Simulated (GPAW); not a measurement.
Records of electronic-structure calculations.

## TiGe2As4 monolayer in an electric field

The cell holds 7 atoms: 4 As, 2 Ge and 1 Ti. Cell: a = 3.790 Å, b = 3.790 Å, c = 26.107 Å, α = 90.0°, β = 90.0°, γ = 120.0°. Vacuum lies along c.

```xyz
7
Lattice="3.7901 0.0000 0.0000 -1.8950 3.2823 0.0000 0.0000 0.0000 26.1067" Properties=species:S:1:pos:R:3
As    0.0000    0.0000    8.0000
Ge    0.0000    2.1882    9.1508
As    0.0000    2.1882   11.6138
Ti    0.0000    0.0000   13.0534
As    0.0000    2.1882   14.4929
Ge    0.0000    2.1882   16.9559
As    0.0000    0.0000   18.1067
```

* method: GPAW, PAW setups; slab in vacuum (and 2 further levels or steps)
* program: GPAW 26.7.0
* settings of one run: mode pw, cutoff 400 eV, PBE, k mesh (9, 9), fermi-dirac smearing, smearing width 0.05 eV, nbands 200, dipole on, probe 5.8 Å, vac 8 Å
* cost: 10 runs, 75 min in all on 1 thread of Arm Neoverse V1, shared host (the runs of this entry)
* notes: The runs had no spin polarisation, so a magnetic state, which thin layers of d-metal atoms can have, wasn’t tested. The layer’s cell and atoms come from the relaxation; spin-orbit coupling and temperature are left out.
* work function, both faces: 5.06 eV
* dipole along the normal: 0.0018 e Å, near the numerical noise
* induced dipole per field: 0.848 e Å per V/Å
* out-of-plane polarisability per area, α/(ε0 A): 12.3 Å

The field induces 0.848 e Å per V/Å, a polarisable thickness α/(ε0 A) of 12.3 Å beside 10.1 Å between the outermost nuclei. A perfect conductor would give the distance between its two image planes; a dielectric of thickness t gives t(1 - 1/ε). The induced dipole is linear in the field over this range.

[Logs are printed without paths, hosts, clocks, repeated set-up lines and the standing remarks that a program may print on its own settings, such as how far it seeks lower states.]

[Hosts, paths, dates, database ids (printed as entryN), source tags and the programs' standing remarks are cut or masked in the printed files.]
